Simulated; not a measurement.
# Random alloy of the diamond Si-Ge line, x = 0.625 (64 atoms): from LDA to hybrid functionals, part 3 of 3

What does exact exchange change in random alloy of the diamond Si-Ge line, x = 0.625 (64 atoms)?

Kohn-Sham DFT, PBE, PAW (set soft_2), plane waves.

The cell: 24 Si and 40 Ge. The host structure and its lattice constant were typed by rule, without a check against the phase diagram. Sampling is at Γ alone, for a cell whose shortest periodic width is 11 Å.

So far. Step 7 (Functional PBEsol): Forces differ from the reference by 32 meV/Å r.m.s., 8.4 % of their size; the pressure by -2.5 GPa and the gap by -0.075 eV. Step 8 (Functional B3LYP): Forces differ from the reference by 20 meV/Å r.m.s., 5.2 % of their size; the pressure by +0.53 GPa and the gap by +1.1 eV. It took 7.3 min and 24 cycles; the reference's time can't be set against it, since the two runs asked for unlike analyses.

### Step 11. The reference in detail

With the settings judged, the reference run is read for its physics.

Length of the force by element:

| element | coordination | atoms | mean length of the force (eV/Å) | spread | least | most |
| --- | --- | --- | --- | --- | --- | --- |
| Ge | all | 40 | 0.645 | 0.281 | 0.180 | 1.53 |
| Si | all | 24 | 0.549 | 0.255 | 0.106 | 1.02 |

Löwdin charges by element (they lack the spilled electrons, 0.025 e an atom on average):

| element | coordination | atoms | mean charge (e) | spread | least | most |
| --- | --- | --- | --- | --- | --- | --- |
| Ge | all | 40 | 4.0e-4 | 0.0179 | -0.0462 | 0.0349 |
| Si | all | 24 | 0.0663 | 0.0155 | 0.0382 | 0.0962 |

Charge against the make-up of the first shell:

| Ge neighbours of Ge | atoms | mean charge (e) |
| --- | --- | --- |
| 0 | 1 | -0.046 |
| 1 | 4 | -0.026 |
| 2 | 11 | -0.012 |
| 3 | 18 | 0.007 |
| 4 | 6 | 0.029 |

Density of states as counts of states in windows of 1 eV (from the Fermi level), total and the larger projections:

| from (eV) | to (eV) | total | Ge p | Si p | Ge s | Si s |
| --- | --- | --- | --- | --- | --- | --- |
| -14 | -13 | 0.0 | 0.0 | 0.0 | 0.0 | 0.0 |
| -13 | -12 | 2.0 | 0.0 | 0.0 | 1.5 | 0.5 |
| -12 | -11 | 12.0 | 2.0 | 1.0 | 7.0 | 2.0 |
| -11 | -10 | 27.1 | 4.5 | 2.6 | 14.6 | 5.3 |
| -10 | -9 | 4.9 | 0.8 | 0.4 | 1.1 | 2.5 |
| -9 | -8 | 30.7 | 6.9 | 3.8 | 13.4 | 6.5 |
| -8 | -7 | 13.2 | 4.4 | 2.6 | 2.3 | 3.7 |
| -7 | -6 | 16.9 | 4.8 | 3.3 | 5.9 | 2.8 |
| -6 | -5 | 7.1 | 2.4 | 1.1 | 1.1 | 2.5 |
| -5 | -4 | 12.0 | 3.4 | 2.1 | 3.6 | 2.8 |
| -4 | -3 | 50.8 | 30.3 | 18.6 | 0.8 | 0.7 |
| -3 | -2 | 19.1 | 11.6 | 7.4 | 0.0 | 0.0 |
| -2 | -1 | 54.0 | 33.5 | 20.1 | 0.0 | 0.0 |
| -1 | 0 | 5.1 | 3.2 | 1.7 | 0.0 | 0.0 |
| 0 | 1 | 28.3 | 8.3 | 6.2 | 7.6 | 4.1 |
| 1 | 2 | 16.0 | 6.0 | 4.8 | 2.7 | 1.4 |
| 2 | 3 | 32.6 | 12.8 | 7.6 | 4.1 | 3.4 |
| 3 | 4 | 16.1 | 7.5 | 5.4 | 0.1 | 0.1 |

The curve was stored every 0.100 eV, coarse against its broadening of 0.08 eV, so these counts are rough.

With fixed occupations the program's Fermi level is the highest filled level.

Between -25 and -14 eV lie 400 more states.

The levels nearest the highest filled one (over half full), pooled over k-points and spins:

| level less the highest filled one (eV) | occupation |
| --- | --- |
| -1.29 | 2 |
| -1.26 | 2 |
| -1.25 | 2 |
| -0.0628 | 2 |
| -0.06 | 2 |
| 0 | 2 |
| 0.354 | 0 |
| 0.374 | 0 |
| 0.506 | 0 |
| 0.611 | 0 |
| 0.658 | 0 |
| 0.677 | 0 |

Valence density in the ac plane at fractional y = 0.000, with atoms of Si and Ge within 0.2 Å of it. It is the smooth field of the valence electrons, not physical close to the nuclei.

Ten steps, logarithmic in the rise over the least value, from '0' (0 e/Å³) to '9' (35 e/Å³), each cell a mean:
```
01110000000001110111000000000111
11100000000001111110000000000111
00000000000000000000000000000000
00000011111000000000001111100000
00000124531100000000012443110000
00000148962100000000014996210000
00000137852100000000013785210000
00000112211000000000011222100000
00000000000000000000000000000000
11100000000000111110000000000011
53110000000001111111000000000124
97210000000001100111000000000148
85210000000001110111000000000137
22100000000001111110000000000112
00000000000000000000000000000000
00000011111000000000001111000000
00000124531100000000012443110000
00000148962100000000013896210000
00000137852100000000013785210000
00000112211000000000011222100000
00000000000000000000000010000000
11100000000000111100000000000011
11110000000001111110000000000111
01110000000001100111000000000110
```
Columns run along a (11.3 Å), rows up along c (11.3 Å). Atoms in or near the plane, at fractional coordinates: Si at (0.00, 0.00), Ge at (0.25, 0.25), Ge at (0.00, 0.50), Ge at (0.25, 0.75), Si at (0.50, 0.00), Ge at (0.75, 0.25), Si at (0.50, 0.50), Ge at (0.75, 0.75).

Electrostatic potential energy in the ac plane at fractional y = 0.000, with atoms of Si and Ge within 0.2 Å of it. With pseudopotentials it is smooth inside the atoms' cores, unlike the true potential.

Values in eV, 13 rows by 16 columns, each cell a mean:
```
-25   0   9  10  10  10   5 -19 -24   1   9  10  10  10   6 -17
  7   8   8   7   7   8   8   8   7   8   8   7   7   8   9   8
 10  10   4 -17 -21   1   9  10  10  10   5 -17 -20   1   9  10
 10  10   3 -22 -26  -1   9  10  10  10   3 -23 -27  -1   9  10
  9   9   8   5   4   8   9   9   9   9   8   4   4   8   9   9
-12   3   9  10  10   9   7 -10 -14   4   9  10  10   9   7  -7
-31  -5   9  10  10  10   4 -30 -36  -3   9  10  10  10   3 -25
 -4   5   9  10  10   9   8   0  -3   7   9  10  10   9   8  -1
 10   9   7  -2  -4   6   9  10  10   9   7   0  -2   6   9  10
 10  10   3 -26 -31  -4   9  10  10  10   3 -26 -31  -4   9  10
 10  10   7  -8 -11   4   9  10  10   9   6 -10 -13   3   9  10
  4   8   9   9   9   9   8   5   4   8   8   9   9   9   8   6
-32  -3   9  10  10  10   5 -25 -31  -1   9  10  10  10   5 -23
```
Columns run along a (11.3 Å; values clipped at the 3rd and 97th percentile), rows up along c (11.3 Å). Atoms in or near the plane, at fractional coordinates: Si at (0.00, 0.00), Ge at (0.25, 0.25), Ge at (0.00, 0.50), Ge at (0.25, 0.75), Si at (0.50, 0.00), Ge at (0.75, 0.25), Si at (0.50, 0.50), Ge at (0.75, 0.75).

Mean Löwdin charges: Ge +0.00, Si +0.07 e. Charges this small depend on the projection, at times even in sign. The charge on Ge changes by +0.019 e for each Ge neighbour that takes the place of another kind, on average. Just under the Fermi level the largest share is Ge p (65 % of the projected weight), just over it Ge s (40 % of the projected weight).

### Step 12. Local order

Bonds and neighbours are counted at the geometry of the runs.

Density 4.12 g/cm³, 22.56 Å³ an atom.

Pair distribution functions g(r), in bins of 0.1 Å:

| r (Å) | total | Ge-Ge | Ge-Si | Si-Si |
| --- | --- | --- | --- | --- |
| 2.25 | 0.00 | 0.00 | 0.00 | 0.00 |
| 2.35 | 0.30 | 0.26 | 0.42 | 0.00 |
| 2.45 | 11.40 | 12.00 | 10.30 | 13.30 |
| 2.55 | 0.26 | 0.23 | 0.38 | 0.00 |
| 2.65 | 0.00 | 0.00 | 0.00 | 0.00 |
| 2.75 | 0.00 | 0.00 | 0.00 | 0.00 |
| 2.85 | 0.00 | 0.00 | 0.00 | 0.00 |
| 2.95 | 0.00 | 0.00 | 0.00 | 0.00 |
| 3.05 | 0.00 | 0.00 | 0.00 | 0.00 |
| 3.15 | 0.00 | 0.00 | 0.00 | 0.00 |
| 3.25 | 0.00 | 0.00 | 0.00 | 0.00 |
| 3.35 | 0.00 | 0.00 | 0.00 | 0.00 |
| 3.45 | 0.00 | 0.00 | 0.00 | 0.00 |
| 3.55 | 0.00 | 0.00 | 0.00 | 0.00 |
| 3.65 | 0.00 | 0.00 | 0.00 | 0.00 |
| 3.75 | 0.00 | 0.00 | 0.00 | 0.00 |
| 3.85 | 0.00 | 0.00 | 0.00 | 0.00 |
| 3.95 | 7.46 | 7.63 | 7.51 | 6.84 |
| 4.05 | 6.02 | 5.58 | 6.42 | 5.90 |
| 4.15 | 0.00 | 0.00 | 0.00 | 0.00 |
| 4.25 | 0.00 | 0.00 | 0.00 | 0.00 |
| 4.35 | 0.00 | 0.00 | 0.00 | 0.00 |
| 4.45 | 0.00 | 0.00 | 0.00 | 0.00 |
| 4.55 | 0.00 | 0.00 | 0.00 | 0.00 |
| 4.65 | 6.97 | 7.37 | 6.15 | 8.61 |
| 4.75 | 2.84 | 2.57 | 3.43 | 1.60 |
| 4.85 | 0.00 | 0.00 | 0.00 | 0.00 |
| 4.95 | 0.00 | 0.00 | 0.00 | 0.00 |
| 5.05 | 0.00 | 0.00 | 0.00 | 0.00 |
| 5.15 | 0.00 | 0.00 | 0.00 | 0.00 |
| 5.25 | 0.00 | 0.00 | 0.00 | 0.00 |
| 5.35 | 0.00 | 0.00 | 0.00 | 0.00 |
| 5.45 | 0.00 | 0.00 | 0.00 | 0.00 |
| 5.55 | 0.13 | 0.09 | 0.12 | 0.26 |
| 5.65 | 3.13 | 3.51 | 2.62 | 3.75 |
| 5.75 | 0.12 | 0.09 | 0.11 | 0.24 |
| 5.85 | 0.00 | 0.00 | 0.00 | 0.00 |
| 5.95 | 0.00 | 0.00 | 0.00 | 0.00 |
| 6.05 | 0.09 | 0.00 | 0.20 | 0.00 |
| 6.15 | 5.30 | 5.27 | 5.34 | 5.26 |
| 6.25 | 0.29 | 0.37 | 0.22 | 0.31 |
| 6.35 | 0.00 | 0.00 | 0.00 | 0.00 |
| 6.45 | 0.00 | 0.00 | 0.00 | 0.00 |
| 6.55 | 0.00 | 0.00 | 0.00 | 0.00 |

Bonds by pair of elements; cutoffs follow the first minimum of g(r), held within bounds set by covalent radii, and pairs that aren't listed don't count as bonded:

| pair A-B | cutoff (Å) | bonds | mean length (Å) | spread (Å) | shortest (Å) | B about A | A about B |
| --- | --- | --- | --- | --- | --- | --- | --- |
| Ge-Ge | 2.88 | 52 | 2.44 | 0.025 | 2.35 | 2.6 | 2.6 |
| Ge-Si | 2.88 | 56 | 2.45 | 0.029 | 2.38 | 1.4 | 2.33 |
| Si-Si | 2.88 | 20 | 2.45 | 0.023 | 2.41 | 1.67 | 1.67 |

How many atoms have how many bonded neighbours:

| element | mean | 4 |
| --- | --- | --- |
| Ge | 4 | 40 |
| Si | 4 | 24 |

Rings of the network by King's shortest-path rule, up to 12 atoms, one path for each pair of neighbours; H, halogens, alkali and alkaline-earth atoms are left out, and the last column divides by all other atoms, bonded or not:

| ring size (atoms) | rings | per network atom |
| --- | --- | --- |
| 6 | 126 | 1.97 |

First main peaks of g(r), for some of the pairs, lie near 2.44 Å (Ge-Ge), 2.45 Å (Ge-Si) and 2.44 Å (Si-Si). By these cutoffs all Ge atoms have 4 and all Si atoms have 4 bonded neighbours. All rings counted have 6 atoms.

Local excerpt of 8 atoms (numbers count through the whole input) about Ge23, which bears the longest force; x, y, z are measured from there.

| atom | x | y | z | distance (Å) | bonds | Löwdin charge (e) | Fx | Fy | Fz (eV/Å) |
| --- | --- | --- | --- | --- | --- | --- | --- | --- | --- |
| Ge23 | 0.00 | 0.00 | 0.00 | 0.00 | 4 | -0.02 | -0.87 | -0.89 | -0.90 |
| Ge24 | 1.36 | 1.35 | 1.36 | 2.35 | 4 | -0.01 | 1.21 | 0.53 | 0.62 |
| Si18 | -1.44 | -1.47 | 1.36 | 2.47 | 4 | 0.08 | -0.22 | 0.24 | -0.13 |
| Si30 | 1.40 | -1.44 | -1.43 | 2.47 | 4 | 0.04 | 0.11 | -0.20 | -0.28 |
| Si28 | -1.44 | 1.39 | -1.45 | 2.47 | 4 | 0.09 | -0.02 | 0.00 | 0.32 |
| Ge5 | -0.03 | 2.79 | 2.80 | 3.95 | 4 | -0.01 | -0.13 | 0.65 | -0.57 |
| Si33 | 2.80 | 2.80 | -0.06 | 3.95 | 4 | 0.08 | 0.24 | -0.30 | 0.04 |
| Si1 | -2.82 | 2.78 | -0.05 | 3.96 | 4 | 0.06 | -0.09 | 0.21 | -0.10 |

The column of bonds counts only the pairs Ge-Ge within 2.88 Å, Ge-Si within 2.88 Å, Si-Si within 2.88 Å; other neighbours, such as metal atoms beside each other in a compound, aren't counted, and periodic images can show an atom twice.

### Step 13. Summary of results

```
free energy per atom                             : -2922.6355 eV/atom
density                                          : 4.117 g/cm³
pressure                                         : -0.1026 GPa
r.m.s. force component                           : 0.3859 eV/Å
gap (highest filled to lowest empty level) : 0.3545 eV
wall time of the 7 DFT runs                      : 26 min
```

What this shows: In order of size, the gap is 0.208 eV (LDA), 0.279 eV (PBEsol), 0.354 eV (PBE), 0.630 eV (r2SCAN), 1.06 eV (HSE06), 1.46 eV (B3LYP) and 1.73 eV (PBE0). Among the changes of functional, dispersion, potentials or spin set against this reference, functional LDA moves the forces most, by 52 meV/Å r.m.s. (13 %). The gap changes by +0.71 eV with HSE06.

Between filled and empty levels lie 0.354 eV at Γ alone; the mesh holds the band edges only if they fold onto it, so the gap at this level can be narrower or closed, while semilocal functionals tend to narrow gaps against experiment. With the cutoffs above, all Ge atoms have 4 and all Si atoms have 4 bonded neighbours.

Caveats: The geometry was built by rule, was displaced at random and isn't relaxed at this level: its force components are 0.39 eV/Å r.m.s.

Wall times in the study that this comes from, which may hold more runs than are used here (SCF and DOS, Si3Ge5, 64 atoms, k-mesh 1×1×1), all on 4 threads of Arm Neoverse V1, shared host:

| level | cutoff | wall time |
| --- | --- | --- |
| PBE | 420 eV | 25 s |
| HSE06 | 420 eV | 8.3 min |
| r2SCAN | 500 eV | 63 s |
| LDA | 420 eV | 21 s |
| PBE0 | 420 eV | 8.7 min |
| PBEsol | 420 eV | 23 s |
| B3LYP | 420 eV | 7.3 min |

[Logs are printed without paths, hosts, clocks, repeated set-up lines and the standing remarks that a program may print on its own settings, such as how far it seeks lower states.]

[Hosts, paths, dates, database ids (printed as entryN), source tags and the programs' standing remarks are cut or masked in the printed files.]
